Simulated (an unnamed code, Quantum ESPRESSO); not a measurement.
## Quantum ESPRESSO and the unnamed code on the carriers of CdSiN2 (invented, alpha-NaFeO2 type)

Wanted: the same band-edge quantities of CdSiN2 (invented, alpha-NaFeO2 type) from two programs at one cell.

Calculated with Quantum ESPRESSO 7.5 and the unnamed code; DFT PBE, scalar-relativistic, plane waves, GBRV ultrasoft pseudopotentials, in the first sound run; inputs show where later runs differ.

### Step 1. The structure

It takes space group R-3m (No. 166, trigonal). Conventional cell: a = 2.923 Å, b = 2.923 Å, c = 16.657 Å, α = 90.00°, β = 90.00°, γ = 120.00°. Cd has 6 N at 2.47 Å and 6 Cd at 2.92 Å and 6 Si at 3.25 Å nearest. Nearest to Si lie 6 N at 1.95 Å and 6 Si at 2.92 Å and 6 Cd at 3.25 Å. Nearest to N lie 3 Si at 1.95 Å and 3 Cd at 2.47 Å. Farther neighbours and most contacts between anions are not listed.

Coordinates:

```cif
data_structure
_symmetry_space_group_name_H-M 'R-3m:H'
_symmetry_Int_Tables_number 166
_cell_length_a 2.9234
_cell_length_b 2.9234
_cell_length_c 16.6565
_cell_angle_alpha 90.000
_cell_angle_beta 90.000
_cell_angle_gamma 120.000
_cell_volume 123.28
loop_
_atom_site_label
_atom_site_type_symbol
_atom_site_symmetry_multiplicity
_atom_site_Wyckoff_symbol
_atom_site_fract_x
_atom_site_fract_y
_atom_site_fract_z
_atom_site_occupancy
Cd1 Cd 3 a 0.00000 0.00000 0.00000 1
Si1 Si 3 b 0.66667 0.33333 0.83333 1
N1 N 6 c 0.33333 0.66667 0.89200 1
```

### Step 2. Ground state, Quantum ESPRESSO

The self-consistent density of the unstrained cell, on which its band runs build.

scf.in reads:

```
&CONTROL
  calculation = 'scf'
  prefix      = 'x'
  outdir      = './tmp'
  pseudo_dir  = './pseudo'
  tprnfor     = .true.
  tstress     = .true.
/
&SYSTEM
  ibrav       = 0
  nat         = 4
  ntyp        = 3
  ecutwfc     = 45.0
  ecutrho     = 270.0
  occupations = 'fixed'
  nbnd        = 15
/
&ELECTRONS
  conv_thr         = 1.0d-12
  mixing_beta      = 0.7
  electron_maxstep = 100
/
ATOMIC_SPECIES
 Cd    112.4140  Cd.upf
 Si     28.0850  Si.upf
 N      14.0070  N.upf
CELL_PARAMETERS angstrom
     1.461696236    0.843910716    5.552166746
    -1.461696236    0.843910716    5.552166746
     0.000000000   -1.687821430    5.552166746
ATOMIC_POSITIONS crystal
 Cd     0.000000000   0.000000000   0.000000000
 Si     0.500000000   0.500000000   0.500000000
 N      0.225328850   0.225328850   0.225328850
 N      0.774671150   0.774671150   0.774671150
K_POINTS automatic
 12 12 12 0 0 0
```

On the command line:

```console
> OMP_NUM_THREADS=1 mpirun -n 4 pw.x -nk 4 -in scf.in > scf.out
```

The program printed:

```text
Program PWSCF v.7.5

     This program is part of the open-source Quantum ESPRESSO suite
     for quantum simulation of materials; please cite
         "P. Giannozzi et al., J. Phys.:Condens. Matter 21 395502 (2009);
         "P. Giannozzi et al., J. Phys.:Condens. Matter 29 465901 (2017);
         "P. Giannozzi et al., J. Chem. Phys. 152 154105 (2020);
     in publications or presentations arising from this work. More details at

     Message from routine setup:
     using ibrav=0 with symmetry is DISCOURAGED, use correct ibrav instead

     G-vector sticks info
     --------------------
     sticks:   dense  smooth     PW     G-vecs:    dense   smooth      PW
     Sum        1265     843    281                20761    11331    2289

     Using Slab Decomposition

     bravais-lattice index     =            0
     lattice parameter (alat)  =      10.9662  a.u.
     unit-cell volume          =     277.3090 (a.u.)^3
     number of atoms/cell      =            4
     number of atomic types    =            3
     number of electrons       =        26.00
     number of Kohn-Sham states=           15
     kinetic-energy cutoff     =      45.0000  Ry
     charge density cutoff     =     270.0000  Ry
     scf convergence threshold =      1.0E-12
     mixing beta               =       0.7000
     number of iterations used =            8  plain     mixing
     Exchange-correlation= SLA  PW   PBE  PBE
                           (   1   4   3   4   0   0   0)

     celldm(1)=  10.966160  celldm(2)=   0.000000  celldm(3)=   0.000000
     celldm(4)=   0.000000  celldm(5)=   0.000000  celldm(6)=   0.000000

     crystal axes: (cart. coord. in units of alat)
               a(1) = (   0.251884   0.145426   0.956768 )
               a(2) = (  -0.251884   0.145426   0.956768 )
               a(3) = (   0.000000  -0.290851   0.956768 )

     reciprocal axes: (cart. coord. in units 2 pi/alat)
               b(1) = (  1.985037  1.146062  0.348395 )
               b(2) = ( -1.985037  1.146062  0.348395 )
               b(3) = (  0.000000 -2.292123  0.348395 )

     PseudoPot. # 1 for Cd read from file:
     ./pseudo/Cd.upf
     Pseudo is Ultrasoft + core correction, Zval = 12.0
     Using radial grid of  889 points,  6 beta functions with:
                l(1) =   0
                l(2) =   0
                l(3) =   1
                l(4) =   1
                l(5) =   2
                l(6) =   2
     Q(r) pseudized with  6 coefficients,  rinner =    1.000   1.000   1.000
                                                       1.000   1.000

     PseudoPot. # 2 for Si read from file:
     ./pseudo/Si.upf
     Pseudo is Ultrasoft + core correction, Zval =  4.0
     Using radial grid of  899 points,  6 beta functions with:
                l(1) =   0
                l(2) =   0
                l(3) =   1
                l(4) =   1
                l(5) =   2
                l(6) =   2
     Q(r) pseudized with  8 coefficients,  rinner =    0.900   0.900   0.900
                                                       0.900   0.900

     PseudoPot. # 3 for N  read from file:
     ./pseudo/N.upf
     Pseudo is Ultrasoft + core correction, Zval =  5.0
     Using radial grid of  729 points,  4 beta functions with:
                l(1) =   0
                l(2) =   0
                l(3) =   1
                l(4) =   1
     Q(r) pseudized with  8 coefficients,  rinner =    0.900   0.900   0.900

     atomic species   valence    mass     pseudopotential
     Cd               12.00   112.41400     Cd( 1.00)
     Si                4.00    28.08500     Si( 1.00)
     N                 5.00    14.00700     N ( 1.00)

     12 Sym. Ops., with inversion, found

   Cartesian axes

     site n.     atom                  positions (alat units)
         1        Cd     tau(   1) = (   0.0000000   0.0000000   0.0000000  )
         2        Si     tau(   2) = (   0.0000000   0.0000000   1.4351525  )
         3        N      tau(   3) = (  -0.0000000   0.0000000   0.6467625  )
         4        N      tau(   4) = (  -0.0000000   0.0000000   2.2235424  )

     number of k points=   189

     Number of k-points >= 100: set verbosity='high' to print them.

     Dense  grid:    20761 G-vectors     FFT dimensions: (  60,  60,  60)

     Smooth grid:    11331 G-vectors     FFT dimensions: (  48,  48,  48)

     Initial potential from superposition of free atoms

     starting charge      25.4993, renormalised to      26.0000

     negative rho (up, down):  2.240E-02 0.000E+00
     Starting wfcs are   21 randomized atomic wfcs

     per-process dynamical memory:    49.8 Mb

     Self-consistent Calculation

     iteration #  1     ecut=    45.00 Ry     beta= 0.70
     Davidson diagonalization with overlap
     ethr =  1.00E-02,  avg # of iterations =  2.3

     negative rho (up, down):  2.190E-02 0.000E+00

     total energy              =    -164.30496026 Ry
     estimated scf accuracy    <       0.65114226 Ry

     iteration #  2     ecut=    45.00 Ry     beta= 0.70
     Davidson diagonalization with overlap
     ethr =  2.50E-03,  avg # of iterations =  3.2

     negative rho (up, down):  2.268E-02 0.000E+00

     total energy              =    -164.42140833 Ry
     estimated scf accuracy    <       1.03718653 Ry

     iteration #  3     ecut=    45.00 Ry     beta= 0.70
     Davidson diagonalization with overlap
     ethr =  2.50E-03,  avg # of iterations =  2.0

     negative rho (up, down):  2.264E-02 0.000E+00

     total energy              =    -164.61399820 Ry
     estimated scf accuracy    <       0.04356413 Ry

     iteration #  4     ecut=    45.00 Ry     beta= 0.70
     Davidson diagonalization with overlap
     ethr =  1.68E-04,  avg # of iterations =  2.1

     negative rho (up, down):  2.282E-02 0.000E+00

     total energy              =    -164.62410258 Ry
     estimated scf accuracy    <       0.00120059 Ry

     iteration #  5     ecut=    45.00 Ry     beta= 0.70
     Davidson diagonalization with overlap
     ethr =  4.62E-06,  avg # of iterations =  4.8

     negative rho (up, down):  2.283E-02 0.000E+00

     total energy              =    -164.62443707 Ry
     estimated scf accuracy    <       0.00056704 Ry

     iteration #  6     ecut=    45.00 Ry     beta= 0.70
     Davidson diagonalization with overlap
     ethr =  2.18E-06,  avg # of iterations =  2.1

     negative rho (up, down):  2.285E-02 0.000E+00

     total energy              =    -164.62445545 Ry
     estimated scf accuracy    <       0.00010116 Ry

     iteration #  7     ecut=    45.00 Ry     beta= 0.70
     Davidson diagonalization with overlap
     ethr =  3.89E-07,  avg # of iterations =  3.2

     negative rho (up, down):  2.288E-02 0.000E+00

     total energy              =    -164.62448669 Ry
     estimated scf accuracy    <       0.00000377 Ry

     iteration #  8     ecut=    45.00 Ry     beta= 0.70
     Davidson diagonalization with overlap
     ethr =  1.45E-08,  avg # of iterations =  5.2

     negative rho (up, down):  2.288E-02 0.000E+00

     total energy              =    -164.62449062 Ry
     estimated scf accuracy    <       0.00000304 Ry

     iteration #  9     ecut=    45.00 Ry     beta= 0.70
     Davidson diagonalization with overlap
     ethr =  1.17E-08,  avg # of iterations =  2.0

     negative rho (up, down):  2.288E-02 0.000E+00

     total energy              =    -164.62449113 Ry
     estimated scf accuracy    <       0.00000005 Ry

     iteration # 10     ecut=    45.00 Ry     beta= 0.70
     Davidson diagonalization with overlap
     ethr =  1.77E-10,  avg # of iterations =  6.1

     negative rho (up, down):  2.288E-02 0.000E+00

     total energy              =    -164.62449121 Ry
     estimated scf accuracy    <       0.00000001 Ry

     iteration # 11     ecut=    45.00 Ry     beta= 0.70
     Davidson diagonalization with overlap
     ethr =  5.54E-11,  avg # of iterations =  2.3

     negative rho (up, down):  2.288E-02 0.000E+00

     total energy              =    -164.62449121 Ry
     estimated scf accuracy    <          9.4E-10 Ry

     iteration # 12     ecut=    45.00 Ry     beta= 0.70
     Davidson diagonalization with overlap
     ethr =  3.63E-12,  avg # of iterations =  3.8

     negative rho (up, down):  2.288E-02 0.000E+00

     total energy              =    -164.62449121 Ry
     estimated scf accuracy    <          3.1E-11 Ry

     iteration # 13     ecut=    45.00 Ry     beta= 0.70
     Davidson diagonalization with overlap
     ethr =  1.21E-13,  avg # of iterations =  4.8

     negative rho (up, down):  2.288E-02 0.000E+00

     total energy              =    -164.62449121 Ry
     estimated scf accuracy    <          1.1E-11 Ry

     iteration # 14     ecut=    45.00 Ry     beta= 0.70
     Davidson diagonalization with overlap
     ethr =  1.00E-13,  avg # of iterations =  2.0

     negative rho (up, down):  2.288E-02 0.000E+00

     End of self-consistent calculation

     Number of k-points >= 100: set verbosity='high' to print the bands.

     highest occupied, lowest unoccupied level (ev):    12.6837   13.6554

!    total energy              =    -164.62449121 Ry
     estimated scf accuracy    <          4.2E-14 Ry

     The total energy is the sum of the following terms:
     one-electron contribution =      -3.68258559 Ry
     hartree contribution      =      26.38966749 Ry
     xc contribution           =     -54.79749401 Ry
     ewald contribution        =    -132.53407910 Ry

     convergence has been achieved in  14 iterations

     negative rho (up, down):  2.288E-02 0.000E+00

     Forces acting on atoms (cartesian axes, Ry/au):

     atom    1 type  1   force =    -0.00000000    0.00000000    0.00000000
     atom    2 type  2   force =     0.00000000    0.00000000    0.00000000
     atom    3 type  3   force =    -0.00000000    0.00000000    0.00003255
     atom    4 type  3   force =     0.00000000   -0.00000000   -0.00003255

     Total force =     0.000046     Total SCF correction =     0.000000

     Computing stress (Cartesian axis) and pressure

     negative rho (up, down):  2.288E-02 0.000E+00
          total   stress  (Ry/bohr**3)                   (kbar)     P=        2.67
   0.00000975  -0.00000000   0.00000000            1.43       -0.00        0.00
  -0.00000000   0.00000975  -0.00000000           -0.00        1.43       -0.00
   0.00000000  -0.00000000   0.00003499            0.00       -0.00        5.15

     Writing all to output data dir ./tmp/x.save/ :
     XML data file, charge density, pseudopotentials, collected wavefunctions

   JOB DONE.
```

It took 69 s on 4 MPI ranks of Arm Neoverse V2, shared host; peak memory 0.11 GiB.

Numbers from this step:

```yaml
free_energy: -2239.8303 eV
energy_per_atom: -559.9576 eV
volume_per_atom: 10.27 Å³
pressure: 0.2670 GPa
gap_on_the_ground_state_mesh: 0.9717 eV
```

At this level the gap is 0.97 eV on the k-mesh of the self-consistent run, which can miss the band edges.

(Continued in part 2 of 5.)

[Launcher and loader lines and one remark on files are left out of these logs.]

[Logs are printed without paths, hosts, clocks, repeated set-up lines and the standing remarks that a program may print on its own settings, such as how far it seeks lower states.]

[Hosts, paths, dates, database ids (printed as entryN), source tags and the programs' standing remarks are cut or masked in the printed files.]
